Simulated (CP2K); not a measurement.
Consider ammonia at its PBE geometry (Å).

```xyz
4

N    -0.0001   -0.0079    0.2966
H    -0.5804   -0.7401   -0.1186
H    -0.3532    0.8764   -0.0763
H     0.9337   -0.1285   -0.1018
```

Method: CP2K XAS_TDP, all-electron GAPW, PBEh(45%), aug-cc-pVTZ, TDA, no relativity.

**Question.** Predict the bright core excitations at the N K edge.

Leading lines: N1 398.03 eV. The leading line of an atom is its first one with 35 % of the strongest within 2.5 eV of its lowest line over the strength cut. 

The first six lines of each atom computed with a strength over 0.0015:

| atom | energy (eV) | states | strength, one atom |
| --- | --- | --- | --- |
| N1 (bonded to 3 H) | 396.67 | 1 | 0.0071 |
|  | 398.03 | 2 | 0.0500 |
|  | 399.17 | 1 | 0.0136 |
|  | 400.01 | 2 | 0.0303 |
|  | 400.85 | 2 | 0.0055 |
|  | 404.14 | 1 | 0.0192 |

Lines are vertical, at one geometry, with no vibrational structure. Without a correction of the core level, line positions, and the gaps between valence and Rydberg lines, follow the share of exact exchange. At this level such K lines come out 3 to 6 eV under measured ones. These values hold no scalar relativity, about 0.2 eV for N 1s. Rydberg lines, and the discretised continuum above threshold, depend on the basis and the box.

Cost of the run (CP2K, core-level spectrum, PBEh(45%), all-electron, H3N, 4 atoms, basis aug-cc-pVTZ): 18 s of wall time on 2 threads of Arm Neoverse V2, shared host.

[Banner, clock and machine lines of the logs are left out without a mark of their own.]

[Logs are printed without paths, hosts, clocks, repeated set-up lines and the standing remarks that a program may print on its own settings, such as how far it seeks lower states.]

[Hosts, paths, dates, database ids (printed as entryN), source tags and the programs' standing remarks are cut or masked in the printed files.]
